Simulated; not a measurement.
## Br on Au(110): change of the work function

How does Br on the longbridge site change the work function of Au(110) as the layer fills?

Main program and level: unnamed code; plane-wave DFT, PBE, built-in PAW, in the first sound run; inputs show where later runs differ.

This is a report of a sequence of runs, with most program output left out.

## Step 1: The structure

The cell holds 5 atoms: 5 Au. Its edges and angles: a = 4.080 Å, b = 2.885 Å, c = 23.770 Å, α = 90.0°, β = 90.0°, γ = 90.0°. Vacuum lies along c.

## Step 2: The clean slab

The bare slab comes first, as the zero from which every change is counted. The two lowest layers are held at bulk places and the upper ones relax. The dipole correction removes the false field that a one-sided slab makes across the periodic vacuum, so each face gets a flat vacuum level of its own.

input.yaml

```yaml
crystal:
  lattice:
    - [4.08, 0.0, 0.0]
    - [0.0, 2.8849956672, 0.0]
    - [0.0, 0.0, 23.7699913345]
  atoms:
    - { symbol: Au, position: [0.0, 0.0, 0.3786286614] }
    - { symbol: Au, position: [0.5, 0.5, 0.4393143307] }
    - { symbol: Au, position: [0.0, 0.0, 0.5] }
    - { symbol: Au, position: [0.5, 0.5, 0.5606856693] }
    - { symbol: Au, position: [0.0, 0.0, 0.6213713386] }
kpoints:
  mp_grid: { grid: [7, 10, 1] }
hamiltonian:
  xc: pbe
scf:
  occupations: { method: fermi_dirac, width: 0.1 }
  convergence: { dr2_threshold: 1.0e-08 }
efield:
  axis: 3
  dipole_correction: true
  ramp_position: 0.97
  ramp_width: 0.06
relax:
  f_tol: 0.02
  max_steps: 60
  constraints: [{ sites: [0, 1] }]
output:
  write_potential: true
  write_density: true
  volumetric_format: npy
```

The run is started by

```bash
$ dft run input.yaml --threads 4 --pin off --max-ram 12288MiB --backend cpu --events-out ev --progress --plain --runs-dir out
```

Wall time 35 s (4 threads of Arm Neoverse V1, shared host); peak memory 0.74 GiB; 2.2 min of CPU time.

The steps of the relaxation:

```
step  energy less that of the first step (eV)  largest force component (eV/Å)
   1                                   0.0000                          0.7127
   2                                  -0.0758                          0.0951
   3                                  -0.0806                          0.0295
   4                                  -0.0809                          0.0024
```

Forces are held to the 4 operations that the run works with; a distortion that breaks them can't arise in this run.

The atoms that moved most (Å):

```
atom     dx     dy     dz  length
 Au4  0.000  0.000  0.241   0.241
 Au5  0.000  0.000  0.164   0.164
 Au3  0.000  0.000  0.097   0.097
```

Numbers from this step:

| Item | Value |
| --- | --- |
| energy at zero smearing | -65745.2982 eV |
| work function, upper face | 4.995 eV |
| dipole along the normal | 7.77e-4 e·Å |

Running mean over 1.442 Å of the planar mean; the ramp of the sawtooth is left out. Table of electron's electrostatic potential energy less the Fermi level by z:

```
z (Å)  electron's electrostatic potential energy less the Fermi level (eV)
  3.0                                                                 5.01
  3.5                                                                 5.01
  4.0                                                                 5.01
  4.5                                                                 5.01
  5.0                                                                 5.01
  5.5                                                                 5.00
  6.0                                                                 4.99
  6.5                                                                 4.94
  7.0                                                                 4.74
  7.5                                                                 3.82
  8.0                                                                0.740
  8.5                                                                -3.68
  9.0                                                                -6.98
  9.5                                                                -8.05
 10.0                                                                -8.25
 10.5                                                                -8.07
 11.0                                                                -7.71
 11.5                                                                -7.71
 12.0                                                                -7.77
 12.5                                                                -7.36
 13.0                                                                -7.39
 13.5                                                                -8.19
 14.0                                                                -8.87
 14.5                                                                -8.65
 15.0                                                                -7.03
 15.5                                                                -3.18
 16.0                                                                 1.25
 16.5                                                                 4.05
 17.0                                                                 4.77
 17.5                                                                 4.94
 18.0                                                                 4.98
 18.5                                                                 4.99
 19.0                                                                 4.99
 19.5                                                                 4.99
 20.0                                                                 4.99
 20.5                                                                 4.99
```

The relaxation took 4 steps and lowered the energy by 0.081 eV; the largest force on the free atoms ends at 0.0024 eV/Å.

The work function of the upper face is 4.99 eV.

## Step 3: The covered slab, k-mesh 4×5×1, coverage 0.25 ML

System of this step: Br/Au(110). The cell holds 21 atoms: 20 Au and 1 Br. Cell: a = 8.160 Å, b = 5.770 Å, c = 25.684 Å, α = 90.0°, β = 90.0°, γ = 90.0°. Vacuum lies along c.

The clean slab as it ended is repeated in the plane and the adsorbate is set on one face; the cell's size fixes the coverage, and the k-mesh shrinks with it to keep the sampling density about even. Adsorbate and upper layers relax, since the dipole depends on the height.

input.yaml

```yaml
crystal:
  lattice:
    - [8.16, 0.0, 0.0]
    - [0.0, 5.7699913344, 0.0]
    - [0.0, 0.0, 25.6839229629]
  atoms:
    - { symbol: Au, position: [0.0, 0.0, 0.3504137593] }
    - { symbol: Au, position: [0.25, 0.25, 0.4065772136] }
    - { symbol: Au, position: [0.0, 0.0, 0.4665085224] }
    - { symbol: Au, position: [0.25, 0.25, 0.5282967679] }
    - { symbol: Au, position: [0.0, 0.0, 0.5814363947] }
    - { symbol: Au, position: [0.0, 0.5, 0.3504137593] }
    - { symbol: Au, position: [0.25, 0.75, 0.4065772136] }
    - { symbol: Au, position: [0.0, 0.5, 0.4665085224] }
    - { symbol: Au, position: [0.25, 0.75, 0.5282967679] }
    - { symbol: Au, position: [0.0, 0.5, 0.5814363947] }
    - { symbol: Au, position: [0.5, 0.0, 0.3504137593] }
    - { symbol: Au, position: [0.75, 0.25, 0.4065772136] }
    - { symbol: Au, position: [0.5, 0.0, 0.4665085224] }
    - { symbol: Au, position: [0.75, 0.25, 0.5282967679] }
    - { symbol: Au, position: [0.5, 0.0, 0.5814363947] }
    - { symbol: Au, position: [0.5, 0.5, 0.3504137593] }
    - { symbol: Au, position: [0.75, 0.75, 0.4065772136] }
    - { symbol: Au, position: [0.5, 0.5, 0.4665085224] }
    - { symbol: Au, position: [0.75, 0.75, 0.5282967679] }
    - { symbol: Au, position: [0.5, 0.5, 0.5814363947] }
    - { symbol: Br, position: [0.25, 0.0, 0.6495862407] }
kpoints:
  mp_grid: { grid: [4, 5, 1] }
hamiltonian:
  xc: pbe
scf:
  occupations: { method: fermi_dirac, width: 0.1 }
  convergence: { dr2_threshold: 1.0e-08 }
efield:
  axis: 3
  dipole_correction: true
  ramp_position: 0.97
  ramp_width: 0.06
relax:
  f_tol: 0.02
  max_steps: 60
  constraints: [{ sites: [0, 1, 5, 6, 10, 11, 15, 16] }]
output:
  bader: true
  dos: { projected: true, e_range: [-8, 4] }
  write_potential: true
  write_density: true
  volumetric_format: npy
  elf: true
```

The job ended after 8.8 min (4 threads; peak memory 6.2 GiB).

This run has no spin polarisation although its electron count is odd.

The steps of the relaxation:

```
step  energy less that of the first step (eV)  largest force component (eV/Å)
   1                                   0.0000                          0.4777
   2                                  -0.0993                          0.4164
   3                                  -0.1502                          0.1460
   4                                  -0.1683                          0.0436
   5                                  -0.1696                          0.0111
```

Forces are held to the 4 operations that the run works with; a distortion that breaks them can't arise in this run.

The atoms that moved most (Å):

```
atom      dx      dy      dz  length
Br21   0.000   0.000   0.211   0.211
Au14   0.000  -0.036   0.206   0.209
Au19   0.000   0.036   0.206   0.209
Au15  -0.115   0.000   0.137   0.178
 Au5   0.115   0.000   0.137   0.178
 Au9   0.000  -0.010  -0.177   0.177
 Au4   0.000   0.010  -0.177   0.177
Au18   0.108   0.000   0.029   0.112
```

The relaxed structure:

```cif
data_structure
_symmetry_space_group_name_H-M 'P 1'
_symmetry_Int_Tables_number 1
_cell_length_a 8.1600
_cell_length_b 5.7700
_cell_length_c 25.6839
_cell_angle_alpha 90.000
_cell_angle_beta 90.000
_cell_angle_gamma 90.000
_cell_volume 1209.28
loop_
_atom_site_label
_atom_site_type_symbol
_atom_site_fract_x
_atom_site_fract_y
_atom_site_fract_z
_atom_site_occupancy
Au1 Au 0.00000 0.00000 0.35041 1
Au2 Au 0.25000 0.25000 0.40658 1
Au3 Au 0.99080 0.00000 0.46907 1
Au4 Au 0.25000 0.25178 0.52140 1
Au5 Au 0.01404 0.00000 0.58675 1
Au6 Au 0.00000 0.50000 0.35041 1
Au7 Au 0.25000 0.75000 0.40658 1
Au8 Au 0.98677 0.50000 0.46764 1
Au9 Au 0.25000 0.74822 0.52140 1
Au10 Au 0.01169 0.50000 0.58067 1
Au11 Au 0.50000 0.00000 0.35041 1
Au12 Au 0.75000 0.25000 0.40658 1
Au13 Au 0.50920 0.00000 0.46907 1
Au14 Au 0.75000 0.24377 0.53632 1
Au15 Au 0.48596 0.00000 0.58675 1
Au16 Au 0.50000 0.50000 0.35041 1
Au17 Au 0.75000 0.75000 0.40658 1
Au18 Au 0.51323 0.50000 0.46764 1
Au19 Au 0.75000 0.75623 0.53632 1
Au20 Au 0.48831 0.50000 0.58067 1
Br21 Br 0.25000 0.00000 0.65780 1
```

This step gave:

- energy at zero smearing: -265765.3729 eV
- work function, upper face: 5.401 eV
- work function, lower face: 5.022 eV
- dipole along the normal: -0.09847 e·Å
- step between the vacuum levels: 0.3785 eV

Running mean over 1.442 Å of the planar mean; the ramp of the sawtooth is left out. The electron's electrostatic potential energy less the Fermi level by z:

z (Å), electron's electrostatic potential energy less the Fermi level (eV) and a bar from the least value:
```
        3       5.02 #############################
        4       5.02 #############################
        5       5.02 #############################
        6       5.00 #############################
        7       4.75 #############################
        8       0.73 ####################
        9      -7.05 ###
       10      -8.26 
       11      -7.36 ##
       12      -7.91 #
       13      -7.56 ##
       14      -8.44 
       15      -7.41 ##
       16      -0.35 ##################
       17       2.30 #######################
       18       4.63 ############################
       19       5.37 ##############################
       20       5.40 ##############################
       21       5.40 ##############################
       22       5.40 ##############################
```

The density of states has structure finer than the step of the table below, so its rows give means over 0.25 eV, whole bins alone (the curve runs from -8 to 1.98 eV). Peaks (eV: height): -4.630: 71.8, -4.480: 80.5, -3.880: 74.5, -3.610: 81.1, -3.040: 78.2, -2.170: 70.1, -2.020: 67.4.

Density of states against energy, zero at the Fermi level; means over each step:

energy (eV), density of states (states/eV a cell) and a bar:
```
    -7.75        2.4 
    -7.50        2.0 
    -7.25        2.3 
    -7.00        4.5 #
    -6.75        8.1 ###
    -6.50        7.9 ###
    -6.25       19.7 ##########
    -6.00       25.8 #############
    -5.75       35.5 ##################
    -5.50       37.7 ###################
    -5.25       31.4 ################
    -5.00       33.0 #################
    -4.75       53.0 ###########################
    -4.50       51.3 ##########################
    -4.25       38.3 ###################
    -4.00       49.5 #########################
    -3.75       53.6 ############################
    -3.50       44.6 #######################
    -3.25       44.1 #######################
    -3.00       54.9 ############################
    -2.75       47.2 ########################
    -2.50       47.1 ########################
    -2.25       57.9 ##############################
    -2.00       55.4 #############################
    -1.75       44.7 #######################
    -1.50       16.9 ########
    -1.25        8.7 ####
    -1.00        7.2 ###
    -0.75        6.5 ##
    -0.50        6.4 ##
    -0.25        6.4 ##
     0.00        6.0 ##
     0.25        6.6 ##
     0.50        8.7 ####
     0.75        4.5 #
     1.00        8.7 ####
     1.25        7.7 ###
     1.50        6.7 ###
     1.75        6.3 ##
```

Projected DOS per atom over height of the atomic layer and energy from the Fermi level. Layers: Au4 Au4 Au4 Au4 Au4 Br from below.

Ten even steps from '_' (0.01 states/eV) to '@' (3.64 states/eV), each cell a mean:
```
____________
____________
____________
____________
____________
__________..
________....
........::==
%%**++++**++
@@**==**%%::
%%++++++**::
##++**++##--
##++**++##::
++++**++**::
++%%++##**::
::++--++==..
::++++++::__
..--++==::__
__::::::____
__......____
____________
____________
```
Columns: height of the atomic layer (Å) from 9 to 16.9 (not evenly spaced); rows upwards: energy from the Fermi level (eV) from -7.96 to 1.95.

Valence density in the ca plane at fractional y = 0.000, with atoms of Au and Br within 0.2 Å of it. It is the smooth field of the valence electrons, not physical close to the nuclei.

Ten steps, logarithmic in the rise over the least value, from '0' (0 e/Å³) to '9' (14 e/Å³), each cell a mean:
```
47998522368997322478874100000000000000000000
35776321247875212356642100000000000000000000
12443211224543211223321000000000000000000000
01111111112221112211110000000000000000000000
00011122211111122211000000000000000000000000
00011122211111122211000000000000000000000000
00111122111111122211100000000000000000000000
11222211122322111222210000000000000000000000
24564311236664211234431000000000000000000000
36887421368986322468863100000000000000000000
48998522369997322589974200000000000000000000
47998522368986322589984210000000000000000000
35776321246764212478863211100000000000000000
12343211123332111245533333210000000000000000
01111111111111111122223444421000000000000000
00011122111111222111124433431000000000000000
00011122211111222111124423431000000000000000
00111122111111221111123444431000000000000000
12222211112222111233333344320000000000000000
24564311234543212357653222110000000000000000
36887421257875312579974211000000000000000000
48998522369997322589984200000000000000000000
```
Columns run along c (16.0 Å, from fractional 0.31 to 0.93 of the cell), rows up along a (8.2 Å). Atoms in or near the plane, at fractional coordinates: Au at (0.35, 0.00), Au at (0.47, 0.99), Au at (0.59, 0.01), Au at (0.35, 0.50), Au at (0.47, 0.51), Au at (0.59, 0.49), Br at (0.66, 0.25).

ELF in the ca plane at fractional y = 0.000, with atoms of Au and Br within 0.2 Å of it. It is the smooth field of the valence electrons, not physical close to the nuclei.

Values, 12 rows by 16 columns, each cell a mean:
```
0.47 0.54 0.22 0.43 0.57 0.24 0.37 0.53 0.26 0.05 0.01 0.00 0.00 0.00 0.00 0.00
0.27 0.28 0.19 0.25 0.31 0.19 0.23 0.26 0.15 0.03 0.00 0.00 0.00 0.00 0.00 0.00
0.09 0.16 0.20 0.16 0.13 0.20 0.21 0.12 0.04 0.01 0.00 0.00 0.00 0.00 0.00 0.00
0.13 0.18 0.20 0.17 0.16 0.19 0.21 0.14 0.06 0.01 0.00 0.00 0.00 0.00 0.00 0.00
0.33 0.35 0.19 0.30 0.39 0.20 0.26 0.33 0.19 0.04 0.00 0.00 0.00 0.00 0.00 0.00
0.51 0.59 0.23 0.47 0.62 0.25 0.42 0.59 0.28 0.06 0.02 0.00 0.00 0.00 0.00 0.00
0.47 0.54 0.22 0.40 0.53 0.22 0.44 0.59 0.26 0.29 0.14 0.02 0.00 0.00 0.00 0.00
0.26 0.28 0.18 0.21 0.25 0.18 0.26 0.31 0.60 0.76 0.45 0.06 0.00 0.00 0.00 0.00
0.10 0.16 0.20 0.15 0.14 0.20 0.14 0.25 0.53 0.47 0.65 0.11 0.01 0.00 0.00 0.00
0.13 0.18 0.19 0.15 0.16 0.19 0.16 0.24 0.62 0.60 0.61 0.10 0.00 0.00 0.00 0.00
0.33 0.36 0.18 0.26 0.32 0.19 0.32 0.39 0.47 0.67 0.35 0.05 0.00 0.00 0.00 0.00
0.51 0.59 0.23 0.45 0.59 0.24 0.46 0.63 0.26 0.17 0.08 0.01 0.00 0.00 0.00 0.00
```
Columns run along c (16.0 Å, from fractional 0.31 to 0.93 of the cell), rows up along a (8.2 Å). Atoms in or near the plane, at fractional coordinates: Au at (0.35, 0.00), Au at (0.47, 0.99), Au at (0.59, 0.01), Au at (0.35, 0.50), Au at (0.47, 0.51), Au at (0.59, 0.49), Br at (0.66, 0.25).

Electrostatic potential energy in the ca plane at fractional y = 0.000, with atoms of Au and Br within 0.2 Å of it. With pseudopotentials it is smooth inside the atoms' cores, unlike the true potential.

Ten even steps from '0' (-48 eV) to '9' (8 eV), each cell a mean:
```
61000589730002798610027999999999999999999999
85214799862015899853368999999999999999999999
98778999987668999988889999999999999999999999
99999999999999999999999999999999999999999999
99999999999999999999999999999999999999999999
99999999999999998999999999999999999999999999
99999999999999999999999999999999999999999999
99888999998889999999999999999999999999999999
86446899874247899876679999999999999999999999
72001689840003899731137999999999999999999999
61000489720002798500016999999999999999999999
61000589840003798500006999999999999999999999
85214799874236899720037999999999999999999999
98778999998788999875578877899999999999999999
99999999999999999998888411589999999999999999
99999999999999999999996000079999999999999999
99999999999999999999995000069999999999999999
99999999999999999999997200289999999999999999
99888999999889999987788755799999999999999999
86446899986568999852258889999999999999999999
72001699851015898510016999999999999999999999
61000489730002798400006899999999999999999999
```
Columns run along c (16.0 Å, from fractional 0.31 to 0.93 of the cell; values clipped at the 3rd and 97th percentile), rows up along a (8.2 Å). Atoms in or near the plane, at fractional coordinates: Au at (0.35, 0.00), Au at (0.47, 0.99), Au at (0.59, 0.01), Au at (0.35, 0.50), Au at (0.47, 0.51), Au at (0.59, 0.49), Br at (0.66, 0.25).

The relaxation took 5 steps and lowered the energy by 0.17 eV; the largest force on the free atoms ends at 0.011 eV/Å.

By hand: a sheet of dipoles makes a step −p/(ε₀A) in the electron's potential. With e/ε₀ = 180.95 V·Å, p = -0.09847 e·Å and A = 47.08 Å², that is −180.95 × (-0.09847) / 47.08 = +0.378 eV, and the two vacuum levels of the run differ by +0.378 eV.

The covered face has 5.40 eV, +0.41 eV against the clean one; the bare back face has moved by +0.02 eV, a measure of how thin the slab is.

(Part 1 of 3 ends here.)

[Logs are printed without paths, hosts, clocks, repeated set-up lines and the standing remarks that a program may print on its own settings, such as how far it seeks lower states.]

[Hosts, paths, dates, database ids (printed as entryN), source tags and the programs' standing remarks are cut or masked in the printed files.]

[Maps of the electrostatic potential energy from the program leave out the sawtooth potential of an applied field or a dipole correction, so their vacuum need not be flat; planar profiles and work functions include it.]

[The density of states shown here was stored with 400 of the rows of the run's finer table, so its peaks can read low, often by over a quarter, or be missed, and its means over a window can be off by a tenth or more.]
